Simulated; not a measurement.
**1T-VS2 monolayer in a perpendicular field**

Aim: how the 1T-VS2 monolayer screens a field along its normal, and what the field does to its bands. A positive field points along +c.

Calculated with an electronic-structure code; plane-wave DFT, PBE-D3(BJ), built-in PAW.

## (1) Set-up

The cell holds 3 atoms: 2 S and 1 V. Its edges and angles: a = 3.170 Å, b = 3.170 Å, c = 37.448 Å, α = 90.0°, β = 90.0°, γ = 120.0°. Vacuum lies along c.

## (2) Relaxing the slab

The starting cell is a guess, so the in-plane lattice and the atoms are relaxed first, with the slab cut off from its images along the normal.

Input file input.yaml:

```yaml
crystal:
  lattice:
    - [3.17, 0.0, 0.0]
    - [-1.585, 2.74530053, 0.0]
    - [0.0, 0.0, 37.4484923681]
  atoms:
    - { symbol: S, position: [0.6666666667, 0.3333333333, 0.4566271943] }
    - { symbol: V, position: [0.0, 0.0, 0.5], spin: 1.0 }
    - { symbol: S, position: [0.3333333333, 0.6666666667, 0.5433728057] }
  periodic: [true, true, false]
magnetization:
  spin_polarized: true
kpoints:
  mp_grid: { grid: [12, 12, 1] }
hamiltonian:
  xc: pbe
  dispersion: d3bj
scf:
  occupations: { method: fermi_dirac, width: 0.05 }
  convergence: { dr2_threshold: 1.0e-09 }
relax:
  f_tol: 0.004
  max_steps: 90
  cell: {}
output:
  write_potential: true
  write_density: true
  volumetric_format: npy
```

Command:

```
dft run input.yaml --threads 2 --pin off --max-ram 3072MiB --backend cpu --events-out ev --progress --plain --runs-dir out
```

Numbers of over 12 decimals in the logs are rounded to 6 here.

What it wrote:

```text
Warning: relax.cell: scf.convergence.dr2_threshold = 1e-9 eV is looser than the 1.70918209669e-10 eV advised for a relaxation that steers and ends on the stress (1e-10 eV for each atom of the cell: 3, times the square of relax.cell.stress_2d_tol = 0.05 N/m over 13.2 Å (the atoms' height at the walk's start and 5 Å past either face), 3.774e-2 GPa, over a crystal's default 0.05). What an SCF threshold leaves in a stress goes as its square root, and in the free energy as the threshold itself, and one threshold admits the most on a small cell: [figures from the program's tests cut] Set scf.convergence.dr2_threshold to 1.70918209669e-10 eV or tighter. [rest of the remark cut]
Engine: dft, x86_64-unknown-linux-gnu
Pseudopotentials: kind: paw
Pseudopotential: S, paw, valence charge 6, recommended cutoff 420 eV (normal), S.paw
Pseudopotential: V, paw, valence charge 13, recommended cutoff 420 eV (normal), V.paw
Functional definition: PBE
  parameter kappa = 0.804
  parameter beta = 0.066725
  exchange = pbe_x(kappa = kappa, mu = beta*pi^2/3)
  correlation = pbe_c(beta = beta)
Crystal: 3 atoms, lattice volume = 325.899 Å³
Basis set: ecut = 420 eV, 6353 PW (Γ), exchange–correlation on 48×48×512 points (8 copies of the dense FFT grid, shifted against one another)
Bands: 17, of which v1, the nominal top of the filled ones, is band 13 counted from 1 (12 counted from 0)
Symmetry: 12 space group operations
Space group: P-3m1 (ITA 164), of the structure as read, at distance tolerance 6.9e-5 Å
Magnetic group: BNS 164.85 (UNI 1315), of the structure as read, at distance tolerance 6.9e-5 Å
k-points: 19 of 144
Non-local potential: S, projectors of the file, l = 0: 2, l = 1: 2, l = 2: 2
Non-local potential: V, projectors of the file, l = 0: 3, l = 1: 2, l = 2: 3, l = 3: 1
PAW form: soft (Blöchl's): semilocal exchange-correlation on the pseudo side does not see the compensation charge
PAW one-centre angular grid: S, 110 points (default); XC on 64 Gauss nodes
PAW one-centre angular grid: V, 590 points (default); XC on 64 Gauss nodes
Initial density: superposition of atomic densities (neutral atoms: chi_scale 0, normalization atom)
Starting moments: Σ|m| = 1 μB on 1 of 3 sites
Initial wavefunctions: pseudopotential atomic-orbital guess
Functional: x = pbe(κ = 0.804, μ = 0.219515), c = pbe(β = 0.066725)
SCF iter   1: F=—  HF=-4720.643844 eV  |F-HF|=—  |Δ(HF+E_count)|=         —  Δρ=1.55e-2 (↑1.55e-2 ↓1.09e-2)  dr2=2.50e0  dr2_m=5.05e-2  M=0.668 μB ∫|m|=0.918 μB  β_m=0.30  ethr=3.10e-3  ⟨swp⟩=15.3  Hψ=6051  notcnv=0
Mixer restart at iter 1: flushing history
preconditioner: auto → LDOS  [metal: Δε(μ)=0.105 eV  Ē_g=7.408 eV  σ=0.050 eV  W_gap=0.47  n_scr=20 (ndim 8)  ℏωp=8.5 eV  f_vac=0.799  D(μ)=1.29/eV (n_scr^D=10)]
spin=Collinear: LDOS preconditioning applied to the charge; magnetization (m = ρ↑ − ρ↓) channel mixes plain (no charge-response kernel on spin).
SCF iter   2: F=—  HF=-4719.861341 eV  |F-HF|=—  |Δ(HF+E_count)|=   7.83e-1  Δρ=8.33e-3 (↑8.33e-3 ↓5.96e-3)  dr2=6.64e-1  dr2_m=2.03e-2  M=0.671 μB ∫|m|=0.930 μB  β_m=0.42  ethr=3.10e-3  ⟨swp⟩=3.3  Hψ=1583  notcnv=0  defer=1
SCF iter   3: F=—  HF=-4719.670643 eV  |F-HF|=—  |Δ(HF+E_count)|=   1.91e-1  Δρ=2.29e-3 (↑2.29e-3 ↓2.20e-3)  dr2=3.86e-2  dr2_m=3.26e-3  M=0.659 μB ∫|m|=0.926 μB  β_m=0.58  ethr=2.65e-3  ⟨swp⟩=3.0  Hψ=1236  notcnv=0  defer=1
SCF iter   4: F=—  HF=-4719.696757 eV  |F-HF|=—  |Δ(HF+E_count)|=         —  Δρ=2.11e-3 (↑2.11e-3 ↓1.66e-3)  dr2=1.99e-3  dr2_m=1.01e-2  M=0.561 μB ∫|m|=0.803 μB  β_m=0.58  ethr=1.54e-4  ⟨swp⟩=3.6  Hψ=1596  notcnv=0  defer=1
SCF iter   5: F=—  HF=-4719.696560 eV  |F-HF|=—  |Δ(HF+E_count)|=   1.97e-4  Δρ=9.96e-4 (↑8.89e-4 ↓9.96e-4)  dr2=2.75e-4  dr2_m=2.58e-3  M=0.550 μB ∫|m|=0.785 μB  β_m=0.79  ethr=7.95e-6  ⟨swp⟩=3.3  Hψ=1382  notcnv=0  defer=1
SCF iter   6: F=—  HF=-4719.696779 eV  |F-HF|=—  |Δ(HF+E_count)|=   2.20e-4  Δρ=4.80e-4 (↑4.35e-4 ↓4.80e-4)  dr2=2.69e-5  dr2_m=6.22e-4  M=0.517 μB ∫|m|=0.735 μB  β_m=0.89  ethr=1.10e-6  ⟨swp⟩=3.2  Hψ=1339  notcnv=0  defer=1
SCF iter   7: F=—  HF=-4719.696905 eV  |F-HF|=—  |Δ(HF+E_count)|=   1.26e-4  Δρ=8.60e-5 (↑8.60e-5 ↓6.67e-5)  dr2=6.24e-5  dr2_m=6.38e-6  M=0.465 μB ∫|m|=0.662 μB  β_m=0.92  ethr=1.08e-7  ⟨swp⟩=4.2  Hψ=1713  notcnv=0  defer=1
SCF iter   8: F=—  HF=-4719.696920 eV  |F-HF|=—  |Δ(HF+E_count)|=   1.46e-5  Δρ=5.71e-5 (↑5.71e-5 ↓3.10e-5)  dr2=4.95e-6  dr2_m=5.45e-6  M=0.451 μB ∫|m|=0.643 μB  β_m=0.89  ethr=1.08e-7  ⟨swp⟩=2.6  Hψ=1234  notcnv=0  defer=1
SCF iter   9: F=—  HF=-4719.696920 eV  |F-HF|=—  |Δ(HF+E_count)|=   3.84e-7  Δρ=6.07e-6 (↑5.90e-6 ↓6.07e-6)  dr2=4.02e-8  dr2_m=9.54e-8  M=0.454 μB ∫|m|=0.647 μB  β_m=0.94  ethr=1.98e-8  ⟨swp⟩=3.7  Hψ=1498  notcnv=0  defer=1
SCF iter  10: F=—  HF=-4719.696921 eV  |F-HF|=—  |Δ(HF+E_count)|=   4.46e-7  Δρ=1.98e-6 (↑1.31e-6 ↓1.98e-6)  dr2=8.13e-9  dr2_m=6.25e-9  M=0.453 μB ∫|m|=0.647 μB  β_m=0.93  ethr=1.61e-10  ⟨swp⟩=3.5  Hψ=1546  notcnv=0  defer=1
SCF iter  11: F=—  HF=-4719.696921 eV  |F-HF|=—  |Δ(HF+E_count)|=   2.97e-8  Δρ=4.29e-7 (↑4.29e-7 ↓3.91e-7)  dr2=2.67e-10  dr2_m=4.75e-10  M=0.453 μB ∫|m|=0.647 μB  β_m=0.96  ethr=3.25e-11  ⟨swp⟩=2.8  Hψ=1334  notcnv=0  defer=1
SCF iter  12: F=-4719.696921 eV  HF=-4719.696921 eV  |F-HF|=5.18e-10  |Δ(HF+E_count)|=   1.62e-9  Δρ=1.62e-7 (↑1.62e-7 ↓1.29e-7)  dr2=2.11e-10  dr2_m=1.05e-11  M=0.453 μB ∫|m|=0.647 μB  ethr=1.07e-12  ⟨swp⟩=7.3  Hψ=4765  notcnv=0
SCF 1 converged in 12 iterations: F = -4719.696921 eV  dr2 = 2.11e-10
  greatest PAW one-centre occupation: 1.000 electrons in one spin orbital (limit 2), on the V atom at site 1 (counted from 0), in its partial waves of l = 0
relax step   1: F+E_penalty+E_count = -4719.69692077 eV  Δ(F+E_penalty+E_count) = +0.000e0 eV  max|allowed force component| = 1.976e0 eV/Å  Δτ_max = 0.0000 Å  P = -4.614 N/m  Ω = 325.899 Å³  fix = [c, alpha, beta]  reactions: c +0.000 N/m  (12 SCF iters, accepted)
Crystal: 3 atoms, lattice volume = 333.174 Å³
Basis set: ecut = 420 eV, 6617 PW (Γ), exchange–correlation on 48×48×512 points (8 copies of the dense FFT grid, shifted against one another)
Initial density: handed on by an earlier stage of this run
Starting moments: Σ|m| = 1 μB on 1 of 3 sites; this step starts from the density that it was given
Initial wavefunctions: those handed on with the density
iter 1 solved again at ethr=1.42e-4 eV; its pass at ethr=3.10e-3 eV (dr2=3.56e-2 eV) is discarded
[...]
SCF iter   6: F=—  HF=-4720.032021 eV  |F-HF|=—  |Δ(HF+E_count)|=   1.06e-6  Δρ=1.79e-5 (↑1.42e-5 ↓1.79e-5)  dr2=2.13e-7  dr2_m=7.10e-7  M=0.223 μB ∫|m|=0.311 μB  β_m=0.94  ethr=3.04e-10  ⟨swp⟩=3.9  Hψ=1633  notcnv=0
SCF iter   7: F=—  HF=-4720.032021 eV  |F-HF|=—  |Δ(HF+E_count)|=   2.41e-7  Δρ=9.30e-6 (↑9.30e-6 ↓9.15e-6)  dr2=7.56e-8  dr2_m=2.33e-7  M=0.225 μB ∫|m|=0.314 μB  β_m=0.97  ethr=3.04e-10  ⟨swp⟩=3.5  Hψ=1414  notcnv=0
SCF iter   8: F=—  HF=-4720.032022 eV  |F-HF|=—  |Δ(HF+E_count)|=   2.01e-7  Δρ=2.88e-6 (↑1.52e-6 ↓2.88e-6)  dr2=4.33e-8  dr2_m=4.89e-9  M=0.226 μB ∫|m|=0.316 μB  β_m=0.90  ethr=3.02e-10  ⟨swp⟩=3.3  Hψ=1501  notcnv=0
SCF iter   9: F=—  HF=-4720.032021 eV  |F-HF|=—  |Δ(HF+E_count)|=   6.04e-7  Δρ=6.73e-7 (↑6.73e-7 ↓2.79e-7)  dr2=9.94e-10  dr2_m=4.10e-10  M=0.226 μB ∫|m|=0.316 μB  β_m=0.90  ethr=1.73e-10  ⟨swp⟩=2.4  Hψ=1223  notcnv=0
SCF iter  10: F=-4720.032021 eV  HF=-4720.032021 eV  |F-HF|=2.19e-9  |Δ(HF+E_count)|=   3.07e-8  Δρ=2.43e-7 (↑1.41e-7 ↓2.43e-7)  dr2=5.87e-10  dr2_m=2.79e-11  M=0.226 μB ∫|m|=0.316 μB  ethr=3.97e-12  ⟨swp⟩=8.0  Hψ=4998  notcnv=0
SCF 3 converged in 10 iterations: F = -4720.032021 eV  dr2 = 5.87e-10
relax step   3: F+E_penalty+E_count = -4720.03202108 eV  Δ(F+E_penalty+E_count) = -2.967e-2 eV  max|allowed force component| = 6.577e-2 eV/Å  Δτ_max = 0.0435 Å  P = -0.965 N/m  Ω = 324.728 Å³  energy of the carried Pulay correction = +2.553e-5 eV  fix = [c, alpha, beta]  reactions: c -0.000 N/m  (10 SCF iters, accepted)
[...]
relax step   4: F+E_penalty+E_count = -4720.03572723 eV  Δ(F+E_penalty+E_count) = -3.706e-3 eV  max|allowed force component| = 2.069e-2 eV/Å  Δτ_max = 0.0052 Å  P = -0.073 N/m  Ω = 320.086 Å³  energy of the carried Pulay correction = +1.277e-4 eV  fix = [c, alpha, beta]  reactions: c -0.000 N/m  (10 SCF iters, accepted)
[...]
relax step   5: F+E_penalty+E_count = -4720.03576323 eV  Δ(F+E_penalty+E_count) = -3.600e-5 eV  max|allowed force component| = 5.580e-4 eV/Å  Δτ_max = 0.0010 Å  P = +0.001 N/m  Ω = 319.919 Å³  energy of the carried Pulay correction = +1.314e-4 eV  fix = [c, alpha, beta]  reactions: c +0.000 N/m  (7 SCF iters, accepted)
Initial wavefunctions: pseudopotential atomic-orbital guess (no wavefunctions were taken with the density)
iter 1 solved again at ethr=1.29e-7 eV; its pass at ethr=3.10e-3 eV (dr2=3.22e-5 eV) is discarded
SCF iter   1: F=—  HF=-4720.035596 eV  |F-HF|=—  |Δ(HF+E_count)|=         —  Δρ=4.72e-6 (↑4.72e-6 ↓4.65e-6)  dr2=2.01e-7  dr2_m=2.72e-10  M=0.205 μB ∫|m|=0.285 μB  β_m=0.65  ethr=1.29e-7  ⟨swp⟩=6.0  Hψ=9064  notcnv=0
preconditioner: auto → LDOS  [metal: Δε(μ)=0.068 eV  Ē_g=7.315 eV  σ=0.050 eV  W_gap=0.31  n_scr=18 (ndim 8)  ℏωp=8.6 eV  f_vac=0.813  D(μ)=1.81/eV (n_scr^D=12)]
spin=Collinear: LDOS preconditioning applied to the charge; magnetization (m = ρ↑ − ρ↓) channel mixes plain (no charge-response kernel on spin).
SCF iter   2: F=—  HF=-4720.035605 eV  |F-HF|=—  |Δ(HF+E_count)|=   8.92e-6  Δρ=2.50e-6 (↑2.50e-6 ↓2.26e-6)  dr2=5.59e-8  dr2_m=1.13e-10  M=0.205 μB ∫|m|=0.285 μB  β_m=0.57  ethr=8.05e-10  ⟨swp⟩=3.5  Hψ=1525  notcnv=0
SCF iter   3: F=—  HF=-4720.035605 eV  |F-HF|=—  |Δ(HF+E_count)|=   9.89e-9  Δρ=5.80e-7 (↑5.80e-7 ↓5.60e-7)  dr2=2.71e-9  dr2_m=3.58e-12  M=0.205 μB ∫|m|=0.285 μB  β_m=0.60  ethr=2.24e-10  ⟨swp⟩=2.2  Hψ=900  notcnv=0
SCF iter   4: F=—  HF=-4720.035605 eV  |F-HF|=—  |Δ(HF+E_count)|=   7.44e-8  Δρ=2.54e-7 (↑2.54e-7 ↓1.92e-7)  dr2=2.52e-10  dr2_m=9.50e-12  M=0.205 μB ∫|m|=0.285 μB  β_m=0.62  ethr=1.08e-11  ⟨swp⟩=3.3  Hψ=1372  notcnv=0
SCF iter   5: F=-4720.035605 eV  HF=-4720.035605 eV  |F-HF|=5.53e-9  |Δ(HF+E_count)|=   2.54e-8  Δρ=1.28e-7 (↑1.28e-7 ↓7.98e-8)  dr2=1.77e-10  dr2_m=2.37e-12  M=0.205 μB ∫|m|=0.285 μB  ethr=1.01e-12  ⟨swp⟩=10.2  Hψ=5112  notcnv=0
SCF 6 converged in 5 iterations: F = -4720.035605 eV  dr2 = 1.77e-10
relax step   6: F+E_penalty+E_count = -4720.03560544 eV  Δ(F+E_penalty+E_count) = +1.578e-4 eV  max|allowed force component| = 4.481e-4 eV/Å  Δτ_max = 0.0000 Å  P = +0.004 N/m  Ω = 319.919 Å³  fix = [c, alpha, beta]  reactions: c +0.000 N/m  stress off target by 3.79e-3 N/m on what of the cell is left free  SCF on the basis re-selected at this cell (its energy is not comparable with the rows above)  (5 SCF iters)
basis re-selected at this cell: Δ(F+E_penalty+E_count) = +1.578e-4 eV, ΔP = +0.003 N/m vs the last step (what re-selecting the basis moved, of the pressure what is left beyond the Pulay correction that the steps carried, after the strain that the cell walked since its last selection, with what the two solves' SCF thresholds leave and, on support functions, any second-order correction that the steps lacked; it is no m [...]
WARN: The output density's exchange-correlation potential varies sharply where the density is thin. Do not read a vacuum level from v_tot or v_xc, or from such a field of the output density. On a cell that repeats whose density bears no net charge and no dipole along the vacuum's axis use v_es (v_loc + v_h of the components); under efield.dipole_correction with no amplitude use v_es + v_field, which holds any externa [...]
SCF converged after 5 iterations
Magnetization: 0.2054 μB (12.6027 up, 12.3973 down)
Absolute magnetization: 0.2850 μB (∫|ρ↑−ρ↓|, with the PAW one-centre terms)
Spin contamination: 0.0026 ħ² per cell (⟨S²⟩ above its minimum at these occupations)
Per-site moments (μB) at R_I (Å): [(-0.012462, 0.964684), (0.192179, 0.964684), (-0.012462, 0.964684)]
Free energy (F): -4720.035605 eV
Harris-Foulkes:  -4720.035605 eV  (|F-HF|=5.53e-9)
Internal energy: -4720.020217 eV  (E = F + TS)
E sigma→0 (E₀):  -4720.027911 eV
Entropy (-TS):   -0.015388 eV (-5.129 meV/atom)
Fermi energy:    -5.473819 eV
--- Per-component energies (eV) ---
  E_band       = -589.231390
  E_kinetic    = 550.704794
  E_local      = -54731.915276  (includes V_loc(G=0)·N_el)
  E_nonlocal   = 9.966578
  E_hartree    = 27064.576771
  E_xc         = -325.250465
  E_vxc        = -341.030091  (∫ρ·V_xc dr)
  E_paw        = -2312.382133  (= ΣΔE_a)
  E_vpaw       = -206.112532  (= ΣTr[D̂ρ^β])
  E_aug_tail   = 0.000265  (compensation charges beyond the density's cutoff)
  E_ewald      = 25025.183801
  E_disp       = -0.904552  (pairwise vdW)
  E_smearing   = -0.015388  (= −TS)
  E_closure    = -0.000000  (closes the sum)
  Σ components = -4720.035605   (vs F -4720.035605, Δ=0.00e0)
--- Forces (eV/Å), atoms counted from 1 ---
  atom   1  S     -0.00000000    -0.00000000     0.00044810
  atom   2  V      0.00000000     0.00000000     0.00000000
  atom   3  S      0.00000000     0.00000000    -0.00044810
  max |Σ_I F_I| component: 1.63e-19 eV/Å
--- 2D stress c σ (N/m, compression-positive) ---
        0.003793      -0.000000       0.000000
       -0.000000       0.003793      -0.000000
        0.000000      -0.000000       0.000000
  P = ½ c Tr σ = 0.0038 N/m
--- Band table (eV; the first three rows and the last of 38) ---
  k-point 0 ↑: bands = [... 9 lower, -7.6998, -5.6533, -5.6533, -5.4567, -4.8724, -4.8724, -2.0024, -2.0024]
  k-point 1 ↑: bands = [... 9 lower, -7.3445, -6.2025, -5.9624, -5.5389, -4.7161, -4.6207, -2.3751, -2.0886]
  k-point 2 ↑: bands = [... 9 lower, -7.4999, -6.9895, -6.4056, -5.6694, -4.5286, -4.3492, -2.9324, -2.2339]
  k-point 18 ↓: bands = [... 9 lower, -8.9189, -8.4024, -8.4024, -4.3288, -4.3288, -4.3168, -2.5629, -2.5629]
  the weakly bound empty levels are not read free of the cell's end (no_gap_told)
--- Relaxed structure (5 steps of the walk, 5 accepted, 1 SCFs on fresh bases) ---
  F+E_penalty+E_count = -4720.03560544 eV   max|allowed force component| = 4.481e-4 eV/Å   (the final SCF, on the basis selected at the relaxed cell)
  cell:  # Å, volume = 319.9191 Å³
    - [3.140781, 0.0, 0]
    - [-1.570390, 2.719996, 0]
    - [0, 0, 37.4484923681]
  atoms:
    - { symbol: S, position: [0.666667, 0.333333, 0.460564] }
    - { symbol: V, position: [0, 0, 0.500000] }
    - { symbol: S, position: [0.333333, 0.666667, 0.539436] }
```

Run time: 37 s. Hardware: 2 threads of Intel Xeon Platinum 8488C (Sapphire Rapids), shared host; peak memory 0.75 GiB.

Relaxation path:

```tsv
step	energy less that of the first step (eV)	largest force component (eV/Å)	volume (Å³)
1	0.0000	1.9761	325.90
2	-0.3054	0.3632	333.17
3	-0.3351	0.0658	324.73
4	-0.3388	0.0207	320.09
5	-0.3388	0.0006	319.92
6*	-0.3387	0.0004	319.92
```

Relaxation steps marked * repeat the geometry before them on a plane-wave basis chosen anew for their cell, so energy and pressure can jump there.

The run keeps the 12 symmetry operations that it works with, so distortions that break them were not tested.

```tsv
cell as run	before	after	change
a (Å)	3.170	3.141	-0.9 %
b (Å)	3.170	3.141	-0.9 %
```

The atoms that moved most (Å, along periodic axes as changes of fractional coordinates times the final cell, across vacuum about the mean position):

```tsv
atom	dx	dy	dz	length
S3	0.000	0.000	-0.147	0.147
S1	0.000	0.000	0.147	0.147
```

Final coordinates:

```xyz
3
Lattice="3.1408 0.0000 0.0000 -1.5704 2.7200 0.0000 0.0000 0.0000 37.4485" Properties=species:S:1:pos:R:3
S     1.5704    0.9067   17.2474
V     0.0000    0.0000   18.7242
S     0.0000    1.8133   20.2011
```

This step gave:

| Item | Value |
| --- | --- |
| energy at zero smearing | -4720.0279 eV |
| total moment | 0.2054 μB |
| site moments | -0.01246, 0.1922, -0.01246 μB |

Site moment by atom:

```tsv
atom	site moment (μB)
S1	-0.012
V2	0.192
S3	-0.012
```

The lattice constant a goes from 3.170 to 3.141 Å.

(Part 1 of 2 ends here.)

[Logs are printed without paths, hosts, clocks, repeated set-up lines and the standing remarks that a program may print on its own settings, such as how far it seeks lower states.]

[Hosts, paths, dates, database ids (printed as entryN), source tags and the programs' standing remarks are cut or masked in the printed files.]

[Maps of the electrostatic potential energy from the program leave out the sawtooth potential of an applied field or a dipole correction, so their vacuum need not be flat; planar profiles and work functions include it.]
